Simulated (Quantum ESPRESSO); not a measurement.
# HfO2(111): a series in the number of trilayers, part 9 of 11

Wanted: a table for HfO2(111) against the number of trilayers, and what can be fitted to it.

Quantum ESPRESSO 7.5; plane-wave DFT, PBE, GBRV ultrasoft pseudopotentials.

So far. Step 13 (Relaxing the ions, 3 trilayers): The relaxation lowers the energy by 7 meV an atom. Step 17 (Relaxation with pw.x, 6 trilayers): The relaxation lowers the energy by 4 meV an atom.

### Step 18. Ground state, 6 trilayers

The input, m4.f0.in:

```
&control
  prefix = 'm4.f0'
  outdir = './out'
  pseudo_dir = './pseudo'
  calculation = 'scf'
  tprnfor = .true.
  tefield = .true.
  dipfield = .true.
/
&system
  ibrav = 0
  nat = 18
  ntyp = 2
  ecutwfc = 40
  ecutrho = 200
  occupations = 'fixed'
  edir = 3
  emaxpos = 0.97
  eopreg = 0.04
  eamp = 0.0
  nbnd = 76
/
&electrons
  conv_thr = 1e-09
  mixing_beta = 0.4
  electron_maxstep = 120
  mixing_mode = 'plain'
/
ATOMIC_SPECIES
  O   15.9990  o_pbe_v1.2.uspp.F.UPF
  Hf  178.4900  hf_pbe_v1.uspp.F.UPF
CELL_PARAMETERS angstrom
  3.59501195800000 0.00000000000000 0.00000000000000
  -1.79750597900000 3.11337168288421 0.00000000000000
  0.00000000000000 0.00000000000000 32.18865555045178
ATOMIC_POSITIONS crystal
  O   0.666666666700 0.333333333300 0.248675971500
  Hf  0.000000000000 0.000000000000 0.273230785000
  O   0.333333333300 0.666666666700 0.295996166400
  O   0.000000000000 0.000000000000 0.339809572500
  Hf  0.333333333300 0.666666666700 0.362832919900
  O   0.666666666700 0.333333333300 0.385637501200
  O   0.333333333300 0.666666666700 0.431658915800
  Hf  0.666666666700 0.333333333300 0.454434608200
  O   0.000000000000 0.000000000000 0.477266869200
  O   0.666666666700 0.333333333300 0.522733130800
  Hf  0.000000000000 0.000000000000 0.545565391800
  O   0.333333333300 0.666666666700 0.568341084200
  O   0.000000000000 0.000000000000 0.614362498800
  Hf  0.333333333300 0.666666666700 0.637167080100
  O   0.666666666700 0.333333333300 0.660190427500
  O   0.333333333300 0.666666666700 0.704003833600
  Hf  0.666666666700 0.333333333300 0.726769215000
  O   0.000000000000 0.000000000000 0.751324028500
K_POINTS automatic
  6 6 1 0 0 0
```

Started as:

```sh
OMP_NUM_THREADS=1 mpirun -n 8 pw.x -nk 2 -in m4.f0.in > m4.f0.out
```

The program printed:

```text
[banner, memory and clock lines left out]
Program PWSCF v.7.5 starts
[...]
number of electrons       =       144.00
     number of Kohn-Sham states=           76
     kinetic-energy cutoff     =      40.0000  Ry
     charge density cutoff     =     200.0000  Ry
[...]
number of k points=    20
[...]
Dense  grid:   116325 G-vectors     FFT dimensions: (  32,  32, 288)
[...]
negative rho (up, down):  7.002E-01 0.000E+00
[...]
Starting wfcs are  126 randomized atomic wfcs
[...]
negative rho (up, down):  6.756E-01 0.000E+00
[...]
estimated scf accuracy    <       6.60078542 Ry
[...]
negative rho (up, down):  6.732E-01 0.000E+00
[...]
estimated scf accuracy    <       1.14502421 Ry
[...]
negative rho (up, down):  6.810E-01 0.000E+00
[...]
estimated scf accuracy    <       0.13045962 Ry
[...]
negative rho (up, down):  6.835E-01 0.000E+00
[...]
estimated scf accuracy    <       0.00917934 Ry
[...]
negative rho (up, down):  6.858E-01 0.000E+00
[...]
estimated scf accuracy    <       0.00372345 Ry
[...]
negative rho (up, down):  6.869E-01 0.000E+00
[...]
estimated scf accuracy    <       0.00047099 Ry
[...]
negative rho (up, down):  6.871E-01 0.000E+00
[...]
estimated scf accuracy    <       0.00008420 Ry
[...]
negative rho (up, down):  6.871E-01 0.000E+00
[...]
estimated scf accuracy    <       0.00000933 Ry
[...]
negative rho (up, down):  6.871E-01 0.000E+00
[...]
estimated scf accuracy    <       0.00000159 Ry
[...]
negative rho (up, down):  6.871E-01 0.000E+00
[...]
estimated scf accuracy    <       0.00000019 Ry
[...]
negative rho (up, down):  6.871E-01 0.000E+00
[...]
estimated scf accuracy    <       0.00000003 Ry
[...]
negative rho (up, down):  6.871E-01 0.000E+00
[...]
Total length         58.3946 bohr
[...]
estimated scf accuracy    <       0.00000001 Ry
[...]
negative rho (up, down):  6.871E-01 0.000E+00
[...]
Computed dipole along edir(3) :
        Dipole               -0.0001 Ry au,         -0.0002 Debye
        Dipole field         -0.0000 Ry au,
        Potential amp.        0.0001 Ry
        Total length         58.3946 bohr
[...]
highest occupied, lowest unoccupied level (ev):     3.5620    7.5213
!    total energy              =   -1344.09038349 Ry
     estimated scf accuracy    <          8.5E-10 Ry
[...]
one-electron contribution =  -13947.96947077 Ry
     hartree contribution      =    7017.18342282 Ry
     xc contribution           =    -542.98087462 Ry
     ewald contribution        =    6129.67653907 Ry
     electric field correction =       0.00000000 Ry
     convergence has been achieved in  13 iterations
     negative rho (up, down):  6.871E-01 0.000E+00
[...]
Total force =     0.000174     Total SCF correction =     0.000116
[...]
```

Wall time 3 min (8 MPI ranks of Arm Neoverse N1, shared host); peak memory 1.7 GiB.

Numbers from this step:

```
free energy                          : -18287.2813 eV
dipole along the normal              : -4.16e-5 e·Å
conduction bottom, on the run's zero : 7.521 eV
gap by band count                    : 3.959 eV
```

### Step 19. SCF with pw.x, 6 trilayers: field 0.1 V/Å

m4.f1.in is the input of step 18 with these lines changed:

```diff
@@ -1,3 +1,3 @@
 &control
-  prefix = 'm4.f0'
+  prefix = 'm4.f1'
   outdir = './out'
@@ -19,3 +19,3 @@
   eopreg = 0.04
-  eamp = 0.0
+  eamp = 0.00194469
   nbnd = 76
@@ -27,2 +27,3 @@
   mixing_mode = 'plain'
+  startingpot = 'file'
 /
```

Started as:

```sh
cp -r out/m4.f0.save out/m4.f1.save
OMP_NUM_THREADS=1 mpirun -n 8 pw.x -nk 2 -in m4.f1.in > m4.f1.out
```

The program printed:

```text
[banner, memory and clock lines left out]
Program PWSCF v.7.5 starts
[...]
number of electrons       =       144.00
     number of Kohn-Sham states=           76
     kinetic-energy cutoff     =      40.0000  Ry
     charge density cutoff     =     200.0000  Ry
[...]
number of k points=    20
[...]
Dense  grid:   116325 G-vectors     FFT dimensions: (  32,  32, 288)
[...]
The initial density is read from file :
[...]
negative rho (up, down):  6.871E-01 0.000E+00
[...]
Starting wfcs are  126 randomized atomic wfcs
[...]
negative rho (up, down):  6.870E-01 0.000E+00
[...]
estimated scf accuracy    <       0.00736116 Ry
[...]
negative rho (up, down):  6.870E-01 0.000E+00
[...]
estimated scf accuracy    <       0.00888365 Ry
[...]
negative rho (up, down):  6.870E-01 0.000E+00
[...]
estimated scf accuracy    <       0.00007217 Ry
[...]
negative rho (up, down):  6.870E-01 0.000E+00
[...]
estimated scf accuracy    <       0.00000905 Ry
[...]
negative rho (up, down):  6.871E-01 0.000E+00
[...]
estimated scf accuracy    <       0.00000114 Ry
[...]
negative rho (up, down):  6.871E-01 0.000E+00
[...]
estimated scf accuracy    <       0.00000066 Ry
[...]
negative rho (up, down):  6.871E-01 0.000E+00
[...]
estimated scf accuracy    <       0.00000012 Ry
[...]
negative rho (up, down):  6.871E-01 0.000E+00
[...]
estimated scf accuracy    <       0.00000007 Ry
[...]
negative rho (up, down):  6.871E-01 0.000E+00
[...]
estimated scf accuracy    <          4.8E-09 Ry
[...]
negative rho (up, down):  6.871E-01 0.000E+00
[...]
estimated scf accuracy    <          8.3E-09 Ry
[...]
negative rho (up, down):  6.871E-01 0.000E+00
[...]
estimated scf accuracy    <          3.5E-09 Ry
[...]
negative rho (up, down):  6.871E-01 0.000E+00
[...]
Computed dipole along edir(3) :
        Dipole                0.1716 Ry au,          0.4362 Debye
        Dipole field          0.0009 Ry au,
        E field amplitude [Ha a.u.]:  1.9447E-03
        Potential amp.        0.1235 Ry
        Total length         58.3946 bohr
[...]
highest occupied, lowest unoccupied level (ev):     3.6485    7.5243
!    total energy              =   -1344.09071715 Ry
     estimated scf accuracy    <          4.2E-11 Ry
[...]
one-electron contribution =  -13947.96736940 Ry
     hartree contribution      =    7017.18146189 Ry
     xc contribution           =    -542.98083348 Ry
     ewald contribution        =    6129.67653907 Ry
     electric field correction =      -0.00051524 Ry
     convergence has been achieved in  12 iterations
     negative rho (up, down):  6.871E-01 0.000E+00
[...]
Total force =     0.011895     Total SCF correction =     0.000029
[...]
```

Elapsed: 3 min, on 8 MPI ranks; peak memory 1.7 GiB.

Read from the output:

| Property | Result |
| --- | --- |
| free energy | -18287.2858 eV |
| dipole along the normal | 0.09081 e·Å |
| valence top, on the run's zero | 3.648 eV |
| conduction bottom, on the run's zero | 7.524 eV |
| gap by band count | 3.876 eV |

### Step 20. Relaxing the ions, 6 trilayers: field 0.1 V/Å

m4.r1.in is the input of step 19 with these lines changed:

```diff
@@ -1,9 +1,11 @@
 &control
-  prefix = 'm4.f1'
+  prefix = 'm4.r1'
   outdir = './out'
   pseudo_dir = './pseudo'
-  calculation = 'scf'
-  tprnfor = .true.
+  nstep = 90
+  forc_conv_thr = 6e-05
+  calculation = 'relax'
   tefield = .true.
   dipfield = .true.
+  etot_conv_thr = 1e-07
 /
@@ -20,10 +22,9 @@
   eamp = 0.00194469
-  nbnd = 76
 /
 &electrons
-  conv_thr = 1e-09
+  conv_thr = 1e-10
   mixing_beta = 0.4
   electron_maxstep = 120
-  mixing_mode = 'plain'
-  startingpot = 'file'
+/
+&ions
 /
```

Started as:

```sh
OMP_NUM_THREADS=1 mpirun -n 8 pw.x -nk 2 -in m4.r1.in > m4.r1.out
```

The program printed:

```text
[banner, memory and clock lines left out]
Program PWSCF v.7.5 starts
[...]
number of electrons       =       144.00
     number of Kohn-Sham states=           72
     kinetic-energy cutoff     =      40.0000  Ry
     charge density cutoff     =     200.0000  Ry
[...]
number of k points=    20
[...]
Dense  grid:   116325 G-vectors     FFT dimensions: (  32,  32, 288)
[...]
negative rho (up, down):  7.002E-01 0.000E+00
[...]
Starting wfcs are  126 randomized atomic wfcs
[...]
negative rho (up, down):  6.757E-01 0.000E+00
[...]
estimated scf accuracy    <       6.59216702 Ry
[...]
negative rho (up, down):  6.733E-01 0.000E+00
[...]
estimated scf accuracy    <       1.15323987 Ry
[...]
negative rho (up, down):  6.815E-01 0.000E+00
[...]
estimated scf accuracy    <       0.13103460 Ry
[...]
negative rho (up, down):  6.840E-01 0.000E+00
[...]
estimated scf accuracy    <       0.00940627 Ry
[...]
negative rho (up, down):  6.861E-01 0.000E+00
[...]
estimated scf accuracy    <       0.00349594 Ry
[...]
negative rho (up, down):  6.868E-01 0.000E+00
[...]
estimated scf accuracy    <       0.00040025 Ry
[...]
negative rho (up, down):  6.870E-01 0.000E+00
[...]
estimated scf accuracy    <       0.00009577 Ry
[...]
negative rho (up, down):  6.871E-01 0.000E+00
[...]
estimated scf accuracy    <       0.00001519 Ry
[...]
negative rho (up, down):  6.871E-01 0.000E+00
[...]
estimated scf accuracy    <       0.00000318 Ry
[...]
negative rho (up, down):  6.871E-01 0.000E+00
[...]
estimated scf accuracy    <       0.00000098 Ry
[...]
negative rho (up, down):  6.871E-01 0.000E+00
[...]
estimated scf accuracy    <       0.00000035 Ry
[...]
negative rho (up, down):  6.871E-01 0.000E+00
[...]
estimated scf accuracy    <       0.00000013 Ry
[...]
negative rho (up, down):  6.871E-01 0.000E+00
[...]
estimated scf accuracy    <       0.00000003 Ry
[...]
negative rho (up, down):  6.871E-01 0.000E+00
[...]
estimated scf accuracy    <          5.4E-09 Ry
[...]
negative rho (up, down):  6.871E-01 0.000E+00
[...]
estimated scf accuracy    <          3.1E-09 Ry
[...]
negative rho (up, down):  6.871E-01 0.000E+00
[...]
estimated scf accuracy    <          2.1E-10 Ry
[...]
negative rho (up, down):  6.871E-01 0.000E+00
[...]
estimated scf accuracy    <          1.9E-10 Ry
[...]
negative rho (up, down):  6.871E-01 0.000E+00
[...]
highest occupied level (ev):     3.6484
!    total energy              =   -1344.09071715 Ry
     estimated scf accuracy    <          2.8E-11 Ry
[...]
one-electron contribution =  -13947.96750494 Ry
     hartree contribution      =    7017.18160537 Ry
     xc contribution           =    -542.98084146 Ry
     ewald contribution        =    6129.67653907 Ry
     electric field correction =      -0.00051520 Ry
     convergence has been achieved in  18 iterations
     negative rho (up, down):  6.871E-01 0.000E+00
[...]
Total force =     0.011896     Total SCF correction =     0.000025
[...]
negative rho (up, down):  6.865E-01 0.000E+00
[...]
negative rho (up, down):  6.865E-01 0.000E+00
[...]
estimated scf accuracy    <       0.00004085 Ry
[...]
negative rho (up, down):  6.865E-01 0.000E+00
[...]
estimated scf accuracy    <       0.00003546 Ry
[...]
negative rho (up, down):  6.864E-01 0.000E+00
[...]
estimated scf accuracy    <       0.00000173 Ry
[...]
negative rho (up, down):  6.864E-01 0.000E+00
[...]
estimated scf accuracy    <       0.00000500 Ry
[...]
negative rho (up, down):  6.864E-01 0.000E+00
[...]
estimated scf accuracy    <       0.00000078 Ry
[...]
negative rho (up, down):  6.864E-01 0.000E+00
[...]
estimated scf accuracy    <       0.00000005 Ry
[...]
negative rho (up, down):  6.864E-01 0.000E+00
[...]
estimated scf accuracy    <       0.00000005 Ry
[...]
negative rho (up, down):  6.864E-01 0.000E+00
[...]
estimated scf accuracy    <          2.6E-09 Ry
[...]
negative rho (up, down):  6.864E-01 0.000E+00
[...]
estimated scf accuracy    <          6.4E-10 Ry
[...]
negative rho (up, down):  6.864E-01 0.000E+00
[...]
highest occupied level (ev):     3.5767
!    total energy              =   -1344.09078148 Ry
     estimated scf accuracy    <          3.9E-11 Ry
[...]
one-electron contribution =  -13947.90181823 Ry
     hartree contribution      =    7017.15059573 Ry
     xc contribution           =    -542.98088750 Ry
     ewald contribution        =    6129.64191383 Ry
     electric field correction =      -0.00058531 Ry
     convergence has been achieved in  10 iterations
     negative rho (up, down):  6.864E-01 0.000E+00
[...]
Total force =     0.002047     Total SCF correction =     0.000031
[...]
negative rho (up, down):  6.865E-01 0.000E+00
[...]
negative rho (up, down):  6.865E-01 0.000E+00
[...]
estimated scf accuracy    <       0.00000068 Ry
[...]
negative rho (up, down):  6.865E-01 0.000E+00
[...]
estimated scf accuracy    <       0.00000031 Ry
[...]
negative rho (up, down):  6.865E-01 0.000E+00
[...]
estimated scf accuracy    <       0.00000002 Ry
[...]
negative rho (up, down):  6.865E-01 0.000E+00
[...]
estimated scf accuracy    <       0.00000001 Ry
[...]
negative rho (up, down):  6.865E-01 0.000E+00
[...]
estimated scf accuracy    <          2.0E-09 Ry
[...]
negative rho (up, down):  6.865E-01 0.000E+00
[...]
estimated scf accuracy    <          1.4E-09 Ry
[...]
negative rho (up, down):  6.865E-01 0.000E+00
[...]
estimated scf accuracy    <          2.7E-10 Ry
[...]
negative rho (up, down):  6.865E-01 0.000E+00
[...]
estimated scf accuracy    <          1.4E-10 Ry
[...]
negative rho (up, down):  6.865E-01 0.000E+00
[...]
estimated scf accuracy    <          1.9E-11 Ry
[...]
negative rho (up, down):  6.865E-01 0.000E+00
[...]
highest occupied level (ev):     3.5789
!    total energy              =   -1344.09078390 Ry
     estimated scf accuracy    <          2.6E-12 Ry
[...]
one-electron contribution =  -13947.85799790 Ry
     hartree contribution      =    7017.12873916 Ry
     xc contribution           =    -542.98086291 Ry
     ewald contribution        =    6129.61991886 Ry
     electric field correction =      -0.00058112 Ry
     convergence has been achieved in  10 iterations
     negative rho (up, down):  6.865E-01 0.000E+00
[...]
Total force =     0.000857     Total SCF correction =     0.000008
[...]
negative rho (up, down):  6.864E-01 0.000E+00
[...]
negative rho (up, down):  6.864E-01 0.000E+00
[...]
estimated scf accuracy    <       0.00000081 Ry
[...]
negative rho (up, down):  6.864E-01 0.000E+00
[...]
estimated scf accuracy    <       0.00000039 Ry
[...]
negative rho (up, down):  6.864E-01 0.000E+00
[...]
estimated scf accuracy    <       0.00000001 Ry
[...]
negative rho (up, down):  6.864E-01 0.000E+00
[...]
estimated scf accuracy    <          8.8E-09 Ry
[...]
negative rho (up, down):  6.864E-01 0.000E+00
[...]
estimated scf accuracy    <          1.4E-09 Ry
[...]
negative rho (up, down):  6.864E-01 0.000E+00
[...]
estimated scf accuracy    <          8.3E-10 Ry
[...]
negative rho (up, down):  6.864E-01 0.000E+00
[...]
estimated scf accuracy    <          2.2E-10 Ry
[...]
negative rho (up, down):  6.864E-01 0.000E+00
[...]
estimated scf accuracy    <          1.7E-10 Ry
[...]
negative rho (up, down):  6.864E-01 0.000E+00
[...]
estimated scf accuracy    <          9.7E-12 Ry
[...]
negative rho (up, down):  6.864E-01 0.000E+00
[...]
estimated scf accuracy    <          1.6E-10 Ry
[...]
negative rho (up, down):  6.864E-01 0.000E+00
[...]
estimated scf accuracy    <          9.7E-11 Ry
[...]
negative rho (up, down):  6.864E-01 0.000E+00
[...]
estimated scf accuracy    <          2.7E-11 Ry
[...]
negative rho (up, down):  6.864E-01 0.000E+00
[...]
Computed dipole along edir(3) :
        Dipole                0.2066 Ry au,          0.5252 Debye
        Dipole field          0.0011 Ry au,
        E field amplitude [Ha a.u.]:  1.9447E-03
        Potential amp.        0.1024 Ry
        Total length         58.3946 bohr
[...]
highest occupied level (ev):     3.5793
!    total energy              =   -1344.09078537 Ry
     estimated scf accuracy    <          5.2E-13 Ry
[...]
one-electron contribution =  -13947.60208572 Ry
     hartree contribution      =    7017.00095776 Ry
     xc contribution           =    -542.98076947 Ry
     ewald contribution        =    6129.49169503 Ry
     electric field correction =      -0.00058296 Ry
     convergence has been achieved in  10 iterations
     negative rho (up, down):  6.864E-01 0.000E+00
[...]
Total force =     0.000245     Total SCF correction =     0.000004
[...]
```

Run time: 20 min. Hardware: 8 MPI ranks; peak memory 1.7 GiB.

Hardly anything moved in the relaxation; the energy changed by under 0.2 meV an atom.

This step gave:

| Item | Value |
| --- | --- |
| free energy | -18287.2868 eV |
| dipole along the normal | 0.1094 e·Å |
| valence top, on the run's zero | 3.579 eV |

(Continued in part 10 of 11.)

[Logs are printed without paths, hosts, clocks, repeated set-up lines and the standing remarks that a program may print on its own settings, such as how far it seeks lower states.]

[Hosts, paths, dates, database ids (printed as entryN), source tags and the programs' standing remarks are cut or masked in the printed files.]

[Maps of the electrostatic potential energy from the unnamed code leave out the sawtooth potential of an applied field or a dipole correction, so their vacuum need not be flat; planar profiles and work functions include it.]
